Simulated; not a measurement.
# Simulated STM of Ti(0001)-(2x1)-Sb surface alloy, part 2 of 3

Wanted: filled- and empty-state images of Ti(0001)-(2x1)-Sb surface alloy.

Plane-wave DFT, PBE-D3(BJ), built-in PAW (the session's first sound run).

So far, work function, upper face (eV): step 2 (relaxation) 3.89.

### Step 3. Band densities for the images

This step: plane-wave DFT, PBE-D3(BJ), built-in PAW; Tersoff-Hamann images.

In the Tersoff-Hamann model the current follows the density of the states between the Fermi level and the bias, at the tip's place. That density is a faint tail, so the mesh is dense, empty bands are added and converged tightly, and narrow windows give the spectrum.

Contents of input.yaml:

```yaml
crystal:
  lattice:
    - [5.9, 0.0, 0.0]
    - [1.475, 2.5547749412, 0.0]
    - [0.0, 0.0, 24.3269]
  atoms:
    - { symbol: Ti, position: [0.33333333, 0.66666667, 0.3494074461] }
    - { symbol: Ti, position: [0.83333333, 0.66666667, 0.3494074461] }
    - { symbol: Ti, position: [0.0, 0.0, 0.4456918062] }
    - { symbol: Ti, position: [0.5, 0.0, 0.4456918062] }
    - { symbol: Ti, position: [0.3375168948, 0.6625783524, 0.5399118253] }
    - { symbol: Ti, position: [0.8404637859, 0.6596319004, 0.537578067] }
    - { symbol: Ti, position: [-0.0084655627, 0.0086279745, 0.6281885694] }
    - { symbol: Sb, position: [0.4967093229, 0.0033989365, 0.6415420982] }
kpoints:
  mp_grid: { grid: [12, 24, 1] }
hamiltonian:
  xc: pbe
  dispersion: d3bj
scf:
  occupations: { method: fermi_dirac, width: 0.05 }
  convergence: { dr2_threshold: 1.0e-09 }
  n_extra_bands: 18
efield:
  axis: 3
  dipole_correction: true
  ramp_position: 0.97
  ramp_width: 0.06
output:
  band_densities:
    - { e_range: [-0.3, 0] }
    - { e_range: [-1.0, 0] }
    - { e_range: [-2.0, 0] }
    - { e_range: [0, 0.3] }
    - { e_range: [0, 1.0] }
    - { e_range: [0, 2.0] }
    - { e_range: [-2.0, -1.8] }
    - { e_range: [-1.8, -1.6] }
    - { e_range: [-1.6, -1.4] }
    - { e_range: [-1.4, -1.2] }
    - { e_range: [-1.2, -1.0] }
    - { e_range: [-1.0, -0.8] }
    - { e_range: [-0.8, -0.6] }
    - { e_range: [-0.6, -0.4] }
    - { e_range: [-0.4, -0.2] }
    - { e_range: [-0.2, 0.0] }
    - { e_range: [0.0, 0.2] }
    - { e_range: [0.2, 0.4] }
    - { e_range: [0.4, 0.6] }
    - { e_range: [0.6, 0.8] }
    - { e_range: [0.8, 1.0] }
    - { e_range: [1.0, 1.2] }
    - { e_range: [1.2, 1.4] }
    - { e_range: [1.4, 1.6] }
    - { e_range: [1.6, 1.8] }
    - { e_range: [1.8, 2.0] }
  band_residual_tolerance: 0.0001
  dos: { projected: true, e_range: [-5, 4] }
  write_potential: true
  write_density: true
  volumetric_format: npy
```

Started as:

```bash
$ dft run input.yaml --threads 2 --pin off --max-ram 3072MiB --backend cpu --events-out ev --progress --plain --runs-dir out
```

Numbers of over 12 decimals in the logs are rounded to 6 here.

Output:

```text
[...]
Crystal: 8 atoms, lattice volume = 366.684 Å³
Basis set: ecut = 420 eV, 7061 PW (Γ)
Bands: 68, of which v1, the nominal top of the filled ones, is band 50 counted from 1 (49 counted from 0)
Symmetry: 1 space group operations
[...]
k-points: 146 of 288 (time reversal used)
[...]
SCF iter   1: F=—  HF=-23983.962093 eV  |F-HF|=—  |Δ(HF+E_count)|=         —  Δρ=5.33e-3  dr2=7.62e-1  ethr=1.77e-3  p=0.013 e·Å  D=6.38e-3 V/Å  ΔV_dip=-0.16 eV  dr2_dipole=1.20e-1  V_vac-E_F(+/−)=3.94/4.10 eV  ⟨swp⟩=8.8  Hψ=47253  notcnv=0  defer=12
[...]
SCF iter  11: F=-23983.948024 eV  HF=-23983.948024 eV  |F-HF|=3.06e-10  |Δ(HF+E_count)|=   5.55e-9  Δρ=3.22e-7  dr2=4.60e-10  ethr=1.01e-12  p=0.049 e·Å  D=2.42e-2 V/Å  ΔV_dip=-0.59 eV  dr2_dipole=8.56e-12  V_vac-E_F(+/−)=3.90/4.49 eV  ⟨swp⟩=13.8  Hψ=39433  notcnv=0
SCF 1 converged in 11 iterations: F = -23983.948024 eV  dr2 = 4.60e-10
[...]
NSCF: frozen V_eff on 146 k-points
efield: sawtooth ramp at fractional position 0.9700 (kept from the solve that this one continues, or follows in the run), width 0.0600; the density the first Hamiltonian is built on has a dipole p = 0.049 e·Å; the dipole correction subtracts the counter field D = 2.42e-2 V/Å, which shifts the + side's vacuum level by -0.59 eV against the − side's; the planar-averaged density in the ramp window peaks in size at 3.5e-6 e/Å³
WARN: The input density's exchange-correlation potential varies sharply where the density is thin. Do not read a vacuum level from v_tot or v_xc, or from such a field of the output density. On a cell that repeats whose density bears no net charge and no dipole along the vacuum's axis use v_es (v_loc + v_h of the components); under efield.dipole_correction with no amplitude use v_es + v_field, which holds any external [...]
SCF converged after 11 iterations
Free energy (F): -23983.948024 eV
[...]
Internal energy: -23983.837836 eV  (E = F + TS)
E sigma→0 (E₀):  -23983.892930 eV
Entropy (-TS):   -0.110189 eV (-13.774 meV/atom)
Fermi energy:    2.880356 eV
Dipole field:    D = 0.024216 V/Å  (p = 0.049071 e·Å, saw-weighted, corrected)
Work function:   Φ+ = 3.9029 eV   Φ− = 4.4920 eV
[...]
--- Band table (eV; the first three rows and the last of 146) ---
  k-point 0: bands = [... 46 lower, 2.8425, 3.1564, 3.3273, 3.4693, 3.5381, 3.6260, 3.6334, 3.6719, ... 14 higher]
  k-point 1: bands = [... 46 lower, 2.8416, 3.1421, 3.2709, 3.3902, 3.5253, 3.6126, 3.6439, 3.6569, ... 14 higher]
  k-point 2: bands = [... 46 lower, 2.8288, 3.0895, 3.1032, 3.2815, 3.4175, 3.5607, 3.5868, 3.7037, ... 14 higher]
  k-point 145: bands = [... 46 lower, 2.3473, 2.3497, 2.5501, 2.5571, 2.9183, 2.9498, 2.9975, 3.0555, ... 14 higher]
--- Band densities, each state counted as filled ---
  window                                       electrons  max residual (eV)  cut levels
  e_range: [-0.3, 0]                            4.069444             4.5e-6           0
  e_range: [-1, 0]                             12.493056             4.5e-6           0
  e_range: [-2, 0]                             20.569444             4.5e-6           0
  e_range: [0, 0.3]                             4.034722             2.3e-5           0
  e_range: [0, 1]                              14.354167             3.5e-5           0
  e_range: [0, 2]                              28.437500             2.8e-6           0
  e_range: [-2, -1.8]                           1.715278             2.8e-6           0
  e_range: [-1.8, -1.6]                         1.604167             2.3e-6           0
  e_range: [-1.6, -1.4]                         1.909722             2.7e-6           0
  e_range: [-1.4, -1.2]                         1.208333             2.4e-6           0
  e_range: [-1.2, -1]                           1.638889             2.3e-6           0
  e_range: [-1, -0.8]                           3.118056             2.3e-6           0
  e_range: [-0.8, -0.6]                         2.319444             3.5e-6           0
  e_range: [-0.6, -0.4]                         2.173611             3.7e-6           0
  e_range: [-0.4, -0.2]                         1.770833             3.7e-6           0
  e_range: [-0.2, 0]                            3.111111             4.5e-6           0
  e_range: [0, 0.2]                             2.513889             1.6e-5           0
  e_range: [0.2, 0.4]                           2.444444             2.4e-5           0
  e_range: [0.4, 0.6]                           2.701389             3.5e-5           0
  e_range: [0.6, 0.8]                           3.486111             3.4e-5           0
  e_range: [0.8, 1]                             3.208333             3.4e-5           0
  e_range: [1, 1.2]                             2.645833             3.5e-5           0
  e_range: [1.2, 1.4]                           2.729167             3.5e-5           0
  e_range: [1.4, 1.6]                           2.625000             3.5e-5           0
  e_range: [1.6, 1.8]                           2.993056             1.4e-5           0
  e_range: [1.8, 2]                             3.090278             2.8e-6           0
```

Elapsed: 4.5 min, on 2 threads of Intel Xeon Platinum 8488C (Sapphire Rapids), shared host; peak memory 2.5 GiB.

Reading the cycles: dr2 is the Hartree energy of the density residual (eV), the measure of convergence; HF is the Harris–Foulkes estimate of the energy, which meets the free energy F at convergence.

Numbers from this step:

| Quantity | Value |
| --- | --- |
| energy at zero smearing | -23983.8929 eV |
| work function, upper face | 3.903 eV |
| work function, lower face | 4.492 eV |
| dipole along the normal | 0.04907 e·Å |
| decay constant at -0.3 V | 1.117 Å⁻¹ |
| decay constant at -1 V | 1.137 Å⁻¹ |
| decay constant at -2 V | 1.179 Å⁻¹ |
| decay constant at +0.3 V | 1.132 Å⁻¹ |
| decay constant at +1 V | 0.9994 Å⁻¹ |
| decay constant at +2 V | 0.8623 Å⁻¹ |
| step between the vacuum levels | -0.5891 eV |

Tip height over the top atom over a1 and a2. Constant current at the density 6.449e-05 e/Å^3, sample bias +0.3 V.

Ten even steps from '_' (2.63 Å) to '@' (3.17 Å):
```
@@%%##**++------==++**########%%%%%%@@@@
@@%%##**++--::::--++**####%%%%%%%%@@@@@@
@@%%##**++--::::--==**####%%%%%%@@@@@@@@
@@%%##**++--::..::--++**##%%%%%%@@@@@@@@
@@%%%%**++--......::==**####%%%%@@@@@@@@
@@%%%%**++--..____::--++**##%%%%@@@@@@@@
@@@@%%**++--..____..::==++####%%@@@@@@@@
@@@@%%**++--::______..--++**##%%@@@@@@@@
@@@@%%**++--::..____..::==++##%%%%@@@@@@
@@@@%%**++==::..______::--++**##%%@@@@@@
@@@@%%**++==--::........--==**##%%@@@@@@
@@@@%%**++==--::::::..::--==**##%%@@@@@@
@@@@%%**++==------::::::--==++##%%%%@@@@
@@@@%%**++==--------------==++**%%%%@@@@
@@@@%%**++==--==============++**##%%@@@@
@@%%%%**++==--====++++++++++****##%%@@@@
@@%%%%**++==--==++++****++++**####%%@@@@
@@%%%%**++==--==++++**********##%%%%@@@@
@@%%%%**++==--==++****##########%%%%@@@@
@@%%##**++==----==++**##########%%%%@@@@
```
Columns: a1 from 0 to 0.95; rows upwards: a2 from 0 to 0.95.

Tip height over the top atom over a1 and a2. Constant current at the density 4.606e-04 e/Å^3, sample bias +1 V.

Ten even steps from '_' (2.62 Å) to '@' (3.19 Å):
```
@@@@@@@@%%##**++++======----==++**##%%@@
@@@@@@@@%%##**++========----==++**##%%@@
@@@@@@@@%%##**++======----====++**##%%@@
@@@@@@@@%%##++====----------==++**##%%@@
@@@@@@@@%%##++==------------==++**%%%%@@
@@@@@@@@%%##++==--::::::::--==++**%%%%@@
@@@@@@@@%%##++==--::....::--==++**%%%%@@
@@@@@@@@%%##++==--........::==++**%%%%@@
@@@@@@@@%%##**==--..____..::--++**%%%%@@
@@@@@@%%%%##**==--..______..--++**##%%@@
@@@@@@%%%%##**++--::______..--++**##%%@@
@@@@@@%%%%##**++==::..____..--==**##%%@@
@@@@@@%%%%##**++==--..____..::==**##%%@@
@@@@@@%%%%##**++==--::..__..::==**##%%@@
@@@@@@%%%%##**++++==--......::==**##%%@@
@@@@@@%%%%##**++++==--::....--==**##%%@@
@@@@@@@@%%##**++++====--::::--==**##%%@@
@@@@@@@@%%##**++++++==--::::--==**##%%@@
@@@@@@@@%%##**++++++==--------++**##%%@@
@@@@@@@@%%##**++++++====----==++**##%%@@
```
Columns: a1 from 0 to 0.95; rows upwards: a2 from 0 to 0.95.

Tip height over the top atom over a1 and a2. Constant current at the density 8.466e-06 e/Å^3, sample bias +1 V.

Ten even steps from '0' (4.77 Å) to '9' (5.14 Å):
```
99998754210001346789
99998754210002346789
99998754210002346789
99998754210002346789
99998754210001346789
99998754210001346789
99998754210001346789
99998754210001346789
99998754210001346789
99998754210001346789
99998754210001346789
99998754210001346789
99998754210001346789
99998754210001346789
99998754210001346789
99998754210001346789
99998754210001346789
99998754210001346789
99998754210001346789
99998754210001346789
```
Columns: a1 from 0 to 0.95; rows upwards: a2 from 0 to 0.95.

Tip height over the top atom over a1 and a2. Constant current at the density 1.298e-04 e/Å^3, sample bias -0.3 V.

Ten even steps from '0' (2.65 Å) to '9' (3.10 Å):
```
98876556789999988899
98875545689999999999
98875434578999999999
98875433467899999999
98875422346899999999
99875421135789999999
99876420014678999999
99876531002467899999
99876532001357889999
99887643101246789999
99887654311235788999
99887765432235678999
99887766544334678899
99887777665445678899
99887777776655677899
99887778887766677899
98877778888877777889
98877778899887778889
98876667899998888889
98876667899999888899
```
Columns: a1 from 0 to 0.95; rows upwards: a2 from 0 to 0.95.

Density over a1 and a2. Constant height 5 Å over the top atom, sample bias -0.3 V.

Ten even steps from '_' (1.02 × 1e-6 e/Å³) to '@' (1.89 × 1e-6 e/Å³):
```
@@@@%%**++==::::......::--==++**##%%@@@@
@@@@%%**++--::........::--==++**##%%@@@@
@@@@%%**++--::........::--==++##%%%%@@@@
@@@@%%**++--::..____..::--==++##%%@@@@@@
@@@@%%**++--::..____....--==++##%%@@@@@@
@@@@%%**++--::..______..::==++##%%@@@@@@
@@@@%%**++--::..______..::==++##%%@@@@@@
@@@@%%##++--::..______..::--++**%%@@@@@@
@@@@%%##++==::..________::--++**%%@@@@@@
@@@@%%##++==::..________..--==**##@@@@@@
@@@@%%##++==::..________..--==**##%%@@@@
@@@@%%##++==--..________..--==**##%%@@@@
@@@@%%##++==--::..______..--==**##%%@@@@
@@@@%%##++==--::..____....--==**##%%@@@@
@@@@%%##++==--::........::--==++##%%@@@@
@@@@%%##++==--::........::--==**##%%@@@@
@@@@%%##++==--::........::--==**##%%@@@@
@@@@%%##++==--::......::::--==**##%%@@@@
@@@@%%**++==--::......::--==++**##%%@@@@
@@@@%%**++==--::......::--==++**##%%@@@@
```
Columns: a1 from 0 to 0.95; rows upwards: a2 from 0 to 0.95.

Local density of states 4 A over the top atom against energy, zero at the Fermi level; values in e/(Å³ eV):

```csv
energy (eV),mean over the cell,over Sb (atom 8),over Ti (atom 7)
-1.90,1.9e-5,3.1e-5,1.0e-5
-1.70,1.4e-5,2.1e-5,9.0e-6
-1.50,1.5e-5,2.4e-5,8.0e-6
-1.30,7.3e-6,1.1e-5,4.1e-6
-1.10,5.6e-6,8.1e-6,3.4e-6
-0.90,1.8e-5,1.6e-5,2.0e-5
-0.70,1.7e-5,1.1e-5,2.4e-5
-0.50,3.7e-5,2.8e-5,4.4e-5
-0.30,1.8e-5,1.3e-5,2.4e-5
-0.10,6.1e-5,5.5e-5,7.5e-5
0.10,1.7e-5,1.5e-5,2.2e-5
0.30,7.1e-5,2.4e-5,1.2e-4
0.50,8.1e-5,4.3e-5,1.2e-4
0.70,8.1e-5,7.2e-5,9.5e-5
0.90,6.9e-5,5.9e-5,8.6e-5
1.10,6.0e-5,4.8e-5,7.3e-5
1.30,1.8e-4,9.7e-5,2.6e-4
1.50,3.1e-4,1.8e-4,4.4e-4
1.70,3.0e-4,2.1e-4,4.0e-4
1.90,4.5e-4,3.5e-4,5.8e-4
```

States from 0 to 0.3 eV. Planar mean of the window's density against height over the top atom:

```csv
height over the top atom (Å),planar mean of the window's density (e/Å³)
1.50,0.00183
1.75,0.00107
2.00,6.2e-4
2.25,3.5e-4
2.50,2.0e-4
2.75,1.1e-4
3.00,6.4e-5
3.25,3.7e-5
3.50,2.1e-5
3.75,1.2e-5
4.00,6.7e-6
4.25,3.8e-6
4.50,2.2e-6
4.75,1.2e-6
5.00,7.0e-7
5.25,3.9e-7
5.50,2.2e-7
5.75,1.3e-7
6.00,7.2e-8
6.25,4.1e-8
6.50,2.3e-8
6.75,1.3e-8
7.00,7.7e-9
```

Projected DOS per atom over height of the atomic layer and energy from the Fermi level. Layers: Ti2 Ti2 Ti2 TiSb from below.

Ten even steps from '_' (0.04 states/eV) to '@' (2.66 states/eV), each cell a mean:
```
++--==--
%%++##++
**++****
++****==
%%@@**++
@@++++--
@@====--
@@==++--
==--==--
######--
------::
--====::
--++--::
::==--::
..::::::
......::
......::
______::
______::
______..
______..
________
```
Columns: height of the atomic layer (Å) from 8.5 to 15.4; rows upwards: energy from the Fermi level (eV) from -4.97 to 2.31.

Band density in the ca plane at fractional y = 0.000, with atoms of Ti and Sb within 0.2 Å of it.

Values in Å⁻³, 9 rows by 16 columns, each cell a mean:
```
0.03 0.03 0.02 0.09 0.04 0.02 0.01 0.08 0.08 0.01 0.00 0.00 0.00 0.00 0.00 0.00
0.04 0.03 0.01 0.01 0.02 0.02 0.02 0.02 0.01 0.00 0.00 0.00 0.00 0.00 0.00 0.00
0.04 0.03 0.01 0.01 0.01 0.02 0.02 0.01 0.01 0.00 0.00 0.00 0.00 0.00 0.00 0.00
0.03 0.03 0.02 0.07 0.03 0.02 0.01 0.01 0.01 0.01 0.00 0.00 0.00 0.00 0.00 0.00
0.03 0.03 0.03 0.15 0.04 0.02 0.01 0.01 0.01 0.01 0.00 0.00 0.00 0.00 0.00 0.00
0.03 0.03 0.02 0.04 0.02 0.02 0.01 0.01 0.01 0.01 0.00 0.00 0.00 0.00 0.00 0.00
0.04 0.04 0.01 0.01 0.01 0.02 0.02 0.01 0.01 0.00 0.00 0.00 0.00 0.00 0.00 0.00
0.03 0.03 0.02 0.03 0.02 0.02 0.01 0.02 0.02 0.00 0.00 0.00 0.00 0.00 0.00 0.00
0.02 0.03 0.03 0.13 0.04 0.02 0.01 0.08 0.10 0.01 0.00 0.00 0.00 0.00 0.00 0.00
```
Columns run along c (16.0 Å, from fractional 0.31 to 0.96 of the cell), rows up along a (5.9 Å). Atoms in or near the plane, at fractional coordinates: Ti at (0.45, 0.00), Ti at (0.45, 0.50), Ti at (0.63, 0.99), Sb at (0.64, 0.50).

Band density in the ca plane at fractional y = 0.000, with atoms of Ti and Sb within 0.2 Å of it.

Values in Å⁻³, 9 rows by 16 columns, each cell a mean:
```
0.06 0.07 0.08 0.36 0.10 0.06 0.10 0.28 0.32 0.02 0.00 0.00 0.00 0.00 0.00 0.00
0.08 0.08 0.05 0.07 0.06 0.06 0.09 0.06 0.04 0.01 0.00 0.00 0.00 0.00 0.00 0.00
0.08 0.08 0.05 0.06 0.05 0.07 0.06 0.02 0.02 0.01 0.00 0.00 0.00 0.00 0.00 0.00
0.06 0.07 0.07 0.26 0.09 0.08 0.05 0.02 0.02 0.02 0.00 0.00 0.00 0.00 0.00 0.00
0.06 0.07 0.08 0.52 0.12 0.09 0.05 0.02 0.03 0.02 0.00 0.00 0.00 0.00 0.00 0.00
0.06 0.07 0.06 0.16 0.06 0.08 0.04 0.02 0.02 0.02 0.00 0.00 0.00 0.00 0.00 0.00
0.09 0.08 0.05 0.06 0.05 0.07 0.06 0.03 0.02 0.01 0.00 0.00 0.00 0.00 0.00 0.00
0.07 0.08 0.06 0.11 0.06 0.06 0.08 0.09 0.06 0.02 0.00 0.00 0.00 0.00 0.00 0.00
0.06 0.07 0.10 0.50 0.12 0.06 0.10 0.35 0.38 0.02 0.00 0.00 0.00 0.00 0.00 0.00
```
Columns run along c (16.0 Å, from fractional 0.31 to 0.96 of the cell), rows up along a (5.9 Å). Atoms in or near the plane, at fractional coordinates: Ti at (0.45, 0.00), Ti at (0.45, 0.50), Ti at (0.63, 0.99), Sb at (0.64, 0.50).

Band density in the ca plane at fractional y = 0.000, with atoms of Ti and Sb within 0.2 Å of it.

Ten steps, logarithmic in the rise over the least value, from '0' (0.0 Å⁻³) to '9' (1.2 Å⁻³), each cell a mean:
```
44555556899755555566799853110000000000000000
44555545677555555555667643110000000000000000
44555544555544555555444432110000000000000000
45565444444444555544333332110000000000000000
45555544455444555443333333210000000000000000
44555545566555555433322333210000000000000000
44555555788655555433322234321000000000000000
44555556899765555443324434321000000000000000
34555556899755555443323334321000000000000000
44555555677555555433322334321000000000000000
44555544555544555433333333210000000000000000
45565444444444555443323332210000000000000000
45555444555444555544433332110000000000000000
44555545566555555555554432110000000000000000
44555555788655555556688753110000000000000000
44555556899755555566799853210000000000000000
```
Columns run along c (16.0 Å, from fractional 0.31 to 0.96 of the cell), rows up along a (5.9 Å). Atoms in or near the plane, at fractional coordinates: Ti at (0.45, 0.00), Ti at (0.45, 0.50), Ti at (0.63, 0.99), Sb at (0.64, 0.50).

By hand: a state at energy E under a flat barrier decays with κ = 0.512 √(barrier in eV) Å⁻¹. For the window at +0.3 V the mean barrier is 3.90 − (+0.15) = 3.75 eV, so κ = 0.99 Å⁻¹ for states at the zone centre; the fit gives 1.13 Å⁻¹. It is larger, as for states with momentum along the surface, which decay faster.

Over the biases and setpoints the corrugation runs from 0.15 to 0.57 Å.

[end of part 2 of 3]

[Logs are printed without paths, hosts, clocks, repeated set-up lines and the standing remarks that a program may print on its own settings, such as how far it seeks lower states.]

[Hosts, paths, dates, database ids (printed as entryN), source tags and the programs' standing remarks are cut or masked in the printed files.]
